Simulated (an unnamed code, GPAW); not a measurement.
**Cutoff, mesh and smearing for a 10-layer slab of Sr(110)**

How do cutoff, mesh, smearing and the dipole layer change the work function of a 10-layer slab of Sr(110)?

Calculated with GPAW 26.7.0 and the unnamed code; unnamed-code plane waves; slab in vacuum with a dipole correction, relaxation; PAW set soft_1, in the first sound run; inputs show where later runs differ.

Report form: the programs' logs are mostly left out.

**1. The structure**

The cell holds 10 atoms: 10 Sr. Its edges and angles: a = 6.080 Å, b = 4.299 Å, c = 37.346 Å, α = 90.0°, β = 90.0°, γ = 90.0°. Vacuum lies along c.

**2. Relaxation**

Forces are removed first; all later runs use this geometry. The lowest 5 atoms are held at bulk positions and keep their forces.

input.yaml reads:

```yaml
crystal:
  lattice:
    - [6.08, 0.0, 0.0]
    - [0.0, 4.2992092296, 0.0]
    - [0.0, 0.0, 37.3464415333]
  atoms:
    - { symbol: Sr, position: [0.5, 0.5, 0.2409868151] }
    - { symbol: Sr, position: [0.0, 0.0, 0.2985453006] }
    - { symbol: Sr, position: [0.5, 0.5, 0.3561037862] }
    - { symbol: Sr, position: [0.0, 0.0, 0.4136622717] }
    - { symbol: Sr, position: [0.5, 0.5, 0.4712207572] }
    - { symbol: Sr, position: [0.0, 0.0, 0.5287792428] }
    - { symbol: Sr, position: [0.5, 0.5, 0.5863377283] }
    - { symbol: Sr, position: [0.0, 0.0, 0.6438962138] }
    - { symbol: Sr, position: [0.5, 0.5, 0.7014546994] }
    - { symbol: Sr, position: [0.0, 0.0, 0.7590131849] }
kpoints:
  mp_grid: { grid: [5, 7, 1] }
hamiltonian:
  xc: pbe
  pseudopotentials: { kind: paw, paw: { folder: soft_1 } }
scf:
  occupations: { method: fermi_dirac, width: 0.1 }
efield:
  axis: 3
  dipole_correction: true
  ramp_width: 0.05
relax:
  f_tol: 0.02
  max_steps: 60
  constraints: [{ sites: [0, 1, 2, 3, 4] }]
output:
  write_potential: true
  write_density: true
  volumetric_format: npy
```

Launch:

```
dft run input.yaml --threads 4 --pin off --max-ram 8192MiB --backend cpu --events-out ev --progress --plain --runs-dir out
```

The job ended after 2.7 min (4 threads of Arm Neoverse N1, shared host; peak memory 1.8 GiB).

Step by step:

```csv
step,energy less that of the first step (eV),largest force component (eV/Å)
1,0.0000,0.0711
2,-0.0034,0.0499
3,-0.0060,0.0059
```

The run keeps the 4 symmetry operations that it works with, so distortions that break them were not tested.

The atoms that moved most (Å):

```csv
atom,dx,dy,dz,length
Sr10,0.000,0.000,-0.177,0.177
Sr9,0.000,0.000,-0.116,0.116
Sr7,0.000,0.000,-0.054,0.054
Sr8,0.000,0.000,-0.049,0.049
Sr6,0.000,0.000,-0.030,0.030
```

Final coordinates:

```
Sr
1.0
     6.08000    0.00000    0.00000
     0.00000    4.29921    0.00000
     0.00000    0.00000   37.34644
Sr
10
Direct
  0.50000 0.50000 0.24099
  0.00000 0.00000 0.29855
  0.50000 0.50000 0.35610
  0.00000 0.00000 0.41366
  0.50000 0.50000 0.47122
  0.00000 0.00000 0.52797
  0.50000 0.50000 0.58489
  0.00000 0.00000 0.64259
  0.50000 0.50000 0.69836
  0.00000 0.00000 0.75428
```

This step gave:

* free energy: -35441.3294 eV
* smearing term TS: 0.4452 eV
* symmetry operations: 4
* upper work function: 2.592 eV
* lower work function: 2.590 eV
* dipole along the normal: -3.72e-4 e·Å
* dipole field: -6.89e-5 V/Å
* vacuum level above: 4.391 eV
* vacuum level below: 4.388 eV

The electrostatic potential energy of an electron (with the applied field's), less the Fermi level, planar mean oscillates, so the rows of the table below give means over windows of 2.09 Å about each position, cut where the curve ends. Its maxima inside the range that stand out by 2 % of the span (Å: eV): 10.2: -0.992, 12.2: -0.852, 14.3: -0.881, 16.6: -0.885, 18.7: -0.966, 20.8: -0.958, 22.9: -0.857, 25.1: -1.07, 27.0: -1.19. Its minima: 9.0: -8.76, 11.2: -8.42, 13.3: -8.56, 15.4: -8.47, 17.6: -8.55, 19.7: -8.58, 21.8: -8.54, 24.1: -8.52, 26.1: -8.44, 28.2: -8.70.

Table of electrostatic potential energy of an electron (with the applied field's), less the Fermi level, planar mean by z; means over each step:

z (Å), electrostatic potential energy of an electron (with the applied field's), less the Fermi level, planar mean (eV) and a bar from the least value:
```
     1.04       2.59 ##############################
     3.13       2.59 ##############################
     5.22       2.55 ##############################
     7.31       1.33 #########################
     9.40      -4.30 
    11.49      -4.12 #
    13.58      -4.18 #
    15.67      -4.18 
    17.77      -4.21 
    19.85      -4.23 
    21.95      -4.20 
    24.03      -4.23 
    26.12      -4.25 
    28.21      -4.19 
    30.30       1.99 ###########################
    32.39       2.58 ##############################
    34.48       2.59 ##############################
    36.58       2.59 ##############################
```

The valence density, planar mean oscillates, so the rows of the table below give means over windows of 2.09 Å about each position, cut where the curve ends. Its maxima inside the range that stand out by 2 % of the span (Å: e/Å³): 9.0: 0.258, 11.2: 0.266, 13.3: 0.265, 15.4: 0.265, 17.6: 0.265, 19.7: 0.266, 21.8: 0.265, 24.1: 0.265, 26.1: 0.267, 28.1: 0.259. Its minima: 10.0: 0.0780, 12.2: 0.0762, 14.3: 0.0766, 16.6: 0.0776, 18.7: 0.0797, 20.8: 0.0789, 22.9: 0.0777, 25.1: 0.0852, 27.2: 0.0850.

Table of valence density, planar mean by z; means over each step:

```csv
z (Å),"valence density, planar mean (e/Å³)"
3.13,1.6e-5
5.22,6.4e-4
7.31,0.0250
9.40,0.174
11.49,0.180
13.58,0.180
15.67,0.180
17.77,0.181
19.85,0.182
21.95,0.181
24.03,0.182
26.12,0.184
28.21,0.171
30.30,0.00867
32.39,3.0e-4
34.48,7.1e-6
```

The relaxation lowered the energy of the cell by 0.00596 eV.

**3. The slab's potential**

With the geometry fixed, the planar mean of the potential gives the vacuum level on each side.

This step: GPAW, PAW setups; slab in vacuum (GPAW 26.7.0).

run.py reads:

```python
import json
import numpy as np
from ase import Atoms
from gpaw import GPAW, PW

slab = Atoms(
    ['Sr', 'Sr', 'Sr', 'Sr', 'Sr', 'Sr', 'Sr', 'Sr', 'Sr', 'Sr'],
    positions=[
        [3.04000, 2.14960, 9.00000],
        [0.00000, 0.00000, 11.14960],
        [3.04000, 2.14960, 13.29921],
        [0.00000, 0.00000, 15.44881],
        [3.04000, 2.14960, 17.59842],
        [0.00000, 0.00000, 19.71798],
        [3.04000, 2.14960, 21.84366],
        [0.00000, 0.00000, 23.99833],
        [3.04000, 2.14960, 26.08121],
        [0.00000, 0.00000, 28.16962]],
    cell=[[6.08, 0.0, 0.0], [0.0, 4.29921, 0.0], [0.0, 0.0, 37.34644]],
    pbc=[True, True, False])

slab.calc = GPAW(mode=PW(400), xc='PBE', kpts={'size': (5, 7, 1), 'gamma': True},
                 occupations={'name': 'fermi-dirac', 'width': 0.1}, nbands='160%',
                 convergence={'density': 1e-05}, maxiter=200,
                 poissonsolver={'dipolelayer': 'xy'},
                 symmetry={'tolerance': 1e-3}, txt='slab.txt')
result = {}
energy = slab.get_potential_energy()
fermi = slab.calc.get_fermi_level()
v = slab.calc.get_electrostatic_potential().mean((0, 1)) - fermi
n = slab.calc.get_pseudo_density().mean((0, 1))
L = slab.cell[2, 2]
z = np.arange(len(v)) * L / len(v)
low, high = slab.positions[:, 2].min(), slab.positions[:, 2].max()
below, above = np.interp([low - 6.8, high + 6.8], z, v)
slopes = [np.interp(x, z, np.gradient(v, z)) for x in (low - 6.8, high + 6.8)]
eps = np.array([[slab.calc.get_eigenvalues(k, s) for k in range(len(slab.calc.get_ibz_k_points()))]
                for s in range(slab.calc.get_number_of_spins())]) - fermi
top, bottom = eps[eps < 0].max(), eps[eps > 0].min()
dipole = slab.get_dipole_moment()[2]
print(f'energy {energy:.4f} eV, Fermi level {fermi:.4f} eV, dipole {dipole:.5f} e A')
print(f'potential 6.8 A off the faces, from the Fermi level: lower {below:.4f} eV, upper {above:.4f} eV')
print(f'slope of the potential there: lower {slopes[0]:.5f}, upper {slopes[1]:.5f} eV/A')
print(f'nearest levels on the mesh: {top:.4f} and {bottom:.4f} eV')
print('magnetic moment', round(slab.get_magnetic_moment(), 3))
result.update(energy=energy, fermi=fermi, dipole=dipole, below=below, above=above, slopes=slopes, edges=[top, bottom],
              z=z.tolist(), v=v.tolist(), n=n.tolist(), positions=slab.positions.tolist(),
              forces=slab.get_forces(apply_constraint=False).tolist(), moments=slab.get_magnetic_moments().tolist())
json.dump(result, open('result.json', 'w'))
```

Launch:

```
OMP_NUM_THREADS=1 OPENBLAS_NUM_THREADS=1 python run.py
```

This step gave:

```
dipole along the normal                    : -2.65e-4 e·Å
levels nearest the Fermi level on the mesh : -0.02045, 0.01207 eV from the Fermi level
upper work function                        : 2.595 eV
lower work function                        : 2.593 eV
```

The electrostatic potential energy of an electron (without an applied field's), less the Fermi level, planar mean oscillates, so the rows of the table below give means over windows of 2.13 Å about each position, cut where the curve ends. Its maxima inside the range that stand out by 2 % of the span (Å: eV): 10.1: -0.964, 12.2: -0.835, 14.4: -0.848, 16.5: -0.839, 18.7: -0.933, 20.8: -0.928, 22.9: -0.809, 25.1: -1.04, 27.1: -1.16. Its minima: 9.0: -7.05, 11.1: -6.72, 13.3: -6.82, 15.5: -6.84, 17.6: -6.86, 19.6: -6.72, 21.9: -6.83, 24.0: -6.87, 26.0: -6.77, 28.2: -7.11.

The electrostatic potential energy of an electron (without an applied field's), less the Fermi level, planar mean by z; means over each step:

```csv
z (Å),"electrostatic potential energy of an electron (without an applied field's), less the Fermi level, planar mean (eV)"
1.06,2.59
3.19,2.59
5.32,2.55
7.46,0.954
9.58,-3.56
11.71,-3.39
13.84,-3.43
15.97,-3.43
18.11,-3.49
20.23,-3.49
22.36,-3.42
24.50,-3.55
26.62,-3.63
28.75,-2.57
30.89,2.36
33.02,2.59
35.14,2.59
```

The pseudo valence density, planar mean oscillates, so the rows of the table below give means over windows of 2.13 Å about each position, cut where the curve ends. Its maxima inside the range that stand out by 2 % of the span (Å: e/Å³): 9.0: 0.302, 11.1: 0.309, 13.2: 0.306, 15.4: 0.304, 17.5: 0.302, 19.6: 0.304, 21.8: 0.305, 23.9: 0.302, 26.0: 0.311, 28.2: 0.304. Its minima: 10.0: 0.0757, 12.2: 0.0759, 14.3: 0.0769, 16.4: 0.0778, 18.6: 0.0811, 20.7: 0.0797, 22.8: 0.0773, 25.0: 0.0837, 27.1: 0.0822.

The pseudo valence density, planar mean by z; means over each step:

z (Å), pseudo valence density, planar mean (e/Å³) and a bar:
```
     3.19      0.000 
     5.32      0.001 
     7.46      0.034 ######
     9.58      0.175 #############################
    11.71      0.179 #############################
    13.84      0.178 #############################
    15.97      0.178 #############################
    18.11      0.180 #############################
    20.23      0.180 #############################
    22.36      0.178 #############################
    24.50      0.183 ##############################
    26.62      0.184 ##############################
    28.75      0.143 #######################
    30.89      0.003 #
    33.02      0.000 
    35.14      0.000
```

Force by atom:

```csv
atom,x (eV/Å),y (eV/Å),z (eV/Å),size
Sr1,0.0000,0.0000,0.0639,0.0639
Sr2,0.0000,0.0000,0.0182,0.0182
Sr3,0.0000,0.0000,-0.0632,0.0632
Sr4,0.0000,0.0000,-0.0050,0.0050
Sr5,0.0000,0.0000,-0.0282,0.0282
Sr6,0.0000,0.0000,0.0020,0.0020
Sr7,0.0000,0.0000,0.0007,0.0007
Sr8,0.0000,0.0000,-0.0070,0.0070
Sr9,0.0000,0.0000,0.0029,0.0029
Sr10,0.0000,0.0000,0.0142,0.0142
```

The potential is flat to 1.7e-4 eV/Å where it is read, so the vacuum is wide enough. The geometry is the other program's minimum; here the largest force on a free atom is 0.014 eV/Å.

**4. Cutoff 200**

The cutoff limits how sharply the smooth valence waves can vary, which tells mostly near the atoms.

Edit run.py of step 3 so:

```diff
@@ -21,3 +21,3 @@
 
-slab.calc = GPAW(mode=PW(400), xc='PBE', kpts={'size': (5, 7, 1), 'gamma': True},
+slab.calc = GPAW(mode=PW(200), xc='PBE', kpts={'size': (5, 7, 1), 'gamma': True},
                  occupations={'name': 'fermi-dirac', 'width': 0.1}, nbands='160%',
```

The run finished. A setting was moved off its sound value on purpose, so it serves as a test and not as the result.

The fault put into the input: a cutoff under that of the base run: the energy of the cell lies 2.7 eV from the base value (ecut = 200).

The two runs compared:

```csv
quantity,this run,sound run,difference
upper work function (eV),2.5975,2.5949,0.00267
lower work function (eV),2.5951,2.5927,0.00241
```

**5. Cutoff 300**

Edit run.py of step 4 so:

```diff
@@ -21,3 +21,3 @@
 
-slab.calc = GPAW(mode=PW(200), xc='PBE', kpts={'size': (5, 7, 1), 'gamma': True},
+slab.calc = GPAW(mode=PW(300), xc='PBE', kpts={'size': (5, 7, 1), 'gamma': True},
                  occupations={'name': 'fermi-dirac', 'width': 0.1}, nbands='160%',
```

The run finished. A setting was moved off its sound value on purpose, so it serves as a test and not as the result.

The fault put into the input: a cutoff under that of the base run: the energy of the cell lies 0.29 eV from the base value (ecut = 300).

Side by side:

```csv
quantity,this run,sound run,difference
upper work function (eV),2.5954,2.5949,5.0e-4
lower work function (eV),2.5928,2.5927,1.2e-4
```

**6. Cutoff 700: ecut = 700**

Edit run.py of step 5 so:

```diff
@@ -21,3 +21,3 @@
 
-slab.calc = GPAW(mode=PW(300), xc='PBE', kpts={'size': (5, 7, 1), 'gamma': True},
+slab.calc = GPAW(mode=PW(700), xc='PBE', kpts={'size': (5, 7, 1), 'gamma': True},
                  occupations={'name': 'fermi-dirac', 'width': 0.1}, nbands='160%',
```

Numbers from this step:

| Item | Value |
| --- | --- |
| dipole along the normal | -2.86e-4 e·Å |
| levels nearest the Fermi level on the mesh | -0.02043, 0.01200 eV from the Fermi level |

The electrostatic potential energy of an electron (without an applied field's), less the Fermi level, planar mean oscillates, so the rows of the table below give means over windows of 2.1 Å about each position, cut where the curve ends. Its maxima inside the range that stand out by 2 % of the span (Å: eV): 10.1: -0.957, 12.2: -0.815, 14.3: -0.865, 16.6: -0.855, 18.7: -0.934, 20.9: -0.959, 23.0: -0.814, 25.1: -1.04, 27.1: -1.17. Its minima: 8.9: -7.01, 11.1: -6.77, 13.3: -6.85, 15.5: -6.82, 17.6: -6.85, 19.7: -6.84, 21.8: -6.79, 24.0: -6.84, 26.1: -6.81, 28.2: -7.12.

Electrostatic potential energy of an electron (without an applied field's), less the Fermi level, planar mean against z; means over each step:

```csv
z (Å),"electrostatic potential energy of an electron (without an applied field's), less the Fermi level, planar mean (eV)"
1.05,2.59
3.15,2.59
5.25,2.55
7.35,1.25
9.45,-3.59
11.55,-3.41
13.65,-3.47
15.75,-3.47
17.85,-3.51
19.95,-3.52
22.05,-3.48
24.15,-3.53
26.25,-3.56
28.35,-3.35
30.45,2.12
32.55,2.58
34.65,2.59
36.75,2.60
```

The pseudo valence density, planar mean oscillates, so the rows of the table below give means over windows of 2.18 Å about each position, cut where the curve ends. Its maxima inside the range that stand out by 2 % of the span (Å: e/Å³): 9.0: 0.303, 11.2: 0.309, 13.2: 0.305, 15.4: 0.309, 17.6: 0.310, 19.8: 0.309, 21.8: 0.307, 24.0: 0.310, 26.1: 0.310, 28.2: 0.304. Its minima: 10.1: 0.0761, 12.3: 0.0763, 14.3: 0.0760, 16.5: 0.0752, 18.7: 0.0782, 20.9: 0.0791, 22.9: 0.0754, 25.1: 0.0818, 27.1: 0.0831.

Table of pseudo valence density, planar mean by z; means over each step:

z (Å), pseudo valence density, planar mean (e/Å³) and a bar:
```
     3.27      0.000 
     5.45      0.001 
     7.63      0.052 ########
     9.81      0.177 ############################
    11.99      0.179 ############################
    14.17      0.179 ############################
    16.35      0.179 ############################
    18.53      0.184 #############################
    20.71      0.183 #############################
    22.89      0.179 ############################
    25.07      0.189 ##############################
    27.25      0.186 ##############################
    29.43      0.065 ##########
    31.61      0.001 
    33.79      0.000
```

Force by atom:

```csv
atom,x (eV/Å),y (eV/Å),z (eV/Å),size
Sr1,0.0000,0.0000,0.0636,0.0636
Sr2,0.0000,0.0000,0.0181,0.0181
Sr3,0.0000,0.0000,-0.0630,0.0630
Sr4,0.0000,0.0000,-0.0048,0.0048
Sr5,0.0000,0.0000,-0.0280,0.0280
Sr6,0.0000,0.0000,0.0022,0.0022
Sr7,0.0000,0.0000,0.0010,0.0010
Sr8,0.0000,0.0000,-0.0069,0.0069
Sr9,0.0000,0.0000,0.0031,0.0031
Sr10,0.0000,0.0000,0.0146,0.0146
```

The upper face's work function is 2.595 eV, against 2.595 eV in the first plane-wave PBE run at this geometry.

**7. K mesh 2×2**

The mesh in the plane samples the bands: a metal's Fermi level needs it dense, and band edges must lie on it.

Edit run.py of step 6 so:

```diff
@@ -21,3 +21,3 @@
 
-slab.calc = GPAW(mode=PW(700), xc='PBE', kpts={'size': (5, 7, 1), 'gamma': True},
+slab.calc = GPAW(mode=PW(400), xc='PBE', kpts={'size': (2, 2, 1), 'gamma': True},
                  occupations={'name': 'fermi-dirac', 'width': 0.1}, nbands='160%',
```

Hardware: 1 thread.

The run finished with changed settings (kpts = [2, 2]); it serves as a test.

The two runs compared:

```csv
quantity,this run,sound run,difference
upper work function (eV),2.4814,2.5949,-0.113
lower work function (eV),2.4793,2.5927,-0.113
```

The two runs differ clearly in the upper work function: 2.48 eV against 2.59 eV.

**8. K mesh 3×4**

Edit run.py of step 7 so:

```diff
@@ -21,3 +21,3 @@
 
-slab.calc = GPAW(mode=PW(400), xc='PBE', kpts={'size': (2, 2, 1), 'gamma': True},
+slab.calc = GPAW(mode=PW(400), xc='PBE', kpts={'size': (3, 4, 1), 'gamma': True},
                  occupations={'name': 'fermi-dirac', 'width': 0.1}, nbands='160%',
```

The run finished with changed settings (kpts = [3, 4]); it serves as a test.

The two runs compared:

```csv
quantity,this run,sound run,difference
upper work function (eV),2.5984,2.5949,0.00349
lower work function (eV),2.5966,2.5927,0.00390
```

**9. K mesh 8×10: kpts = [8, 10]**

Edit run.py of step 8 so:

```diff
@@ -21,3 +21,3 @@
 
-slab.calc = GPAW(mode=PW(400), xc='PBE', kpts={'size': (3, 4, 1), 'gamma': True},
+slab.calc = GPAW(mode=PW(400), xc='PBE', kpts={'size': (8, 10, 1), 'gamma': True},
                  occupations={'name': 'fermi-dirac', 'width': 0.1}, nbands='160%',
```

This step gave:

* dipole along the normal: -2.67e-4 e·Å
* levels nearest the Fermi level on the mesh: -0.001527, 4.03e-4 eV from the Fermi level
* upper work function: 2.597 eV
* lower work function: 2.594 eV

The electrostatic potential energy of an electron (without an applied field's), less the Fermi level, planar mean oscillates, so the rows of the table below give means over windows of 2.13 Å about each position, cut where the curve ends. Its maxima inside the range that stand out by 2 % of the span (Å: eV): 10.1: -0.964, 12.2: -0.836, 14.4: -0.847, 16.5: -0.838, 18.7: -0.933, 20.8: -0.926, 22.9: -0.808, 25.1: -1.04, 27.1: -1.16. Its minima: 9.0: -7.05, 11.1: -6.72, 13.3: -6.82, 15.5: -6.83, 17.6: -6.85, 19.6: -6.71, 21.9: -6.83, 24.0: -6.87, 26.0: -6.77, 28.2: -7.11.

The electrostatic potential energy of an electron (without an applied field's), less the Fermi level, planar mean by z; means over each step:

```csv
z (Å),"electrostatic potential energy of an electron (without an applied field's), less the Fermi level, planar mean (eV)"
1.06,2.59
3.19,2.59
5.32,2.55
7.46,0.954
9.58,-3.56
11.71,-3.39
13.84,-3.43
15.97,-3.43
18.11,-3.49
20.23,-3.49
22.36,-3.42
24.50,-3.55
26.62,-3.62
28.75,-2.57
30.89,2.36
33.02,2.59
35.14,2.60
```

The upper face's work function is 2.597 eV, against 2.595 eV in the first plane-wave PBE run at this geometry.

[end of part 1 of 2]

[Logs are printed without paths, hosts, clocks, repeated set-up lines and the standing remarks that a program may print on its own settings, such as how far it seeks lower states.]

[Hosts, paths, dates, database ids (printed as entryN), source tags and the programs' standing remarks are cut or masked in the printed files.]
